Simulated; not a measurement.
## 2H-WSSe 3 layers, 2H (AA'): gap against applied field, fitted and tested on a withheld row

System: 2H-WSSe 3 layers, 2H (AA'), 3 Se, 3 W and 3 S in the cell. Cell as run: a = 3.217, b = 3.217, c = 33.739 Å, angles 90.0, 90.0, 120.0°, 9 atoms. From the study “3-layer 2H-WSSe (2H stacking) in a perpendicular field”.

Method: plane-wave DFT, PBE-D3(BJ), built-in PAW; response to a field along the normal, atoms held. The program's warnings: xc potential rough in thin density. Semilocal functionals give gaps that are too small, and excitons are not included. Spin-orbit coupling is left out, which matters for the bands of elements this heavy.

The smaller of the gaps on the path and on the k-mesh, counted as 0 under 0.03 eV.

Results; the value marked ? is withheld:

| applied field (V/Å) | gap (eV) |
| --- | --- |
| -0.1 | 0.5046 |
| 0 | 0.3639 |
| 0.1 | 0.2238 |
| 0.2 | ? |
| 0.3 | 0.0611 |

Q: Choose a law, fit it, and give the withheld gap (applied field = 0.2 V/Å).

**Law.** A field shifts band edges to first order where they sit on different layers and to second order through mixing, so the gap is fitted as a parabola in the field. In symbols, E_g = c0 + c1 F + c2 F², with gap in eV.

**Fit.** Least squares on 4 rows gives c0 = 0.355485, c1 = -1.38822 and c2 = 1.34477.

| applied field (V/Å) | computed | fit | computed − fit |
| --- | --- | --- | --- |
| -0.1 | 0.5046 | 0.50775 | -0.00315 |
| 0 | 0.3639 | 0.35548 | 0.00842 |
| 0.1 | 0.2238 | 0.23011 | -0.00631 |
| 0.3 | 0.0611 | 0.06005 | 0.00105 |

The linear term is -1.39 eV per V/Å and the quadratic one 1.34 eV per (V/Å)².

**Prediction.** At applied field = 0.2 V/Å the law predicts 0.13163 eV. The computed value is 0.1191 eV, 0.01253 below the prediction (9.5 % of it). The row lies between fitted rows, so this is an interpolation.

So the prediction fails: the law follows the fitted rows but not this one.

Wall times in the study that this comes from, which may hold more runs than are used here (PBE-D3(BJ), WSeS, 9 atoms, k-mesh 18×18×1, cutoff 420 eV), all on 4 threads of Intel Xeon at 2.50GHz (Skylake/Cascade Lake), shared host:

| run | runs | wall time |
| --- | --- | --- |
| SCF, bands and DOS | 1 | 75 s |
| SCF and bands | 4 | 81 to 88 s each |

[Hosts, paths, dates, database ids (printed as entryN), source tags and the programs' standing remarks are cut or masked in the printed files.]

[Maps of the electrostatic potential energy from the program leave out the sawtooth potential of an applied field or a dipole correction, so their vacuum need not be flat; planar profiles and work functions include it.]
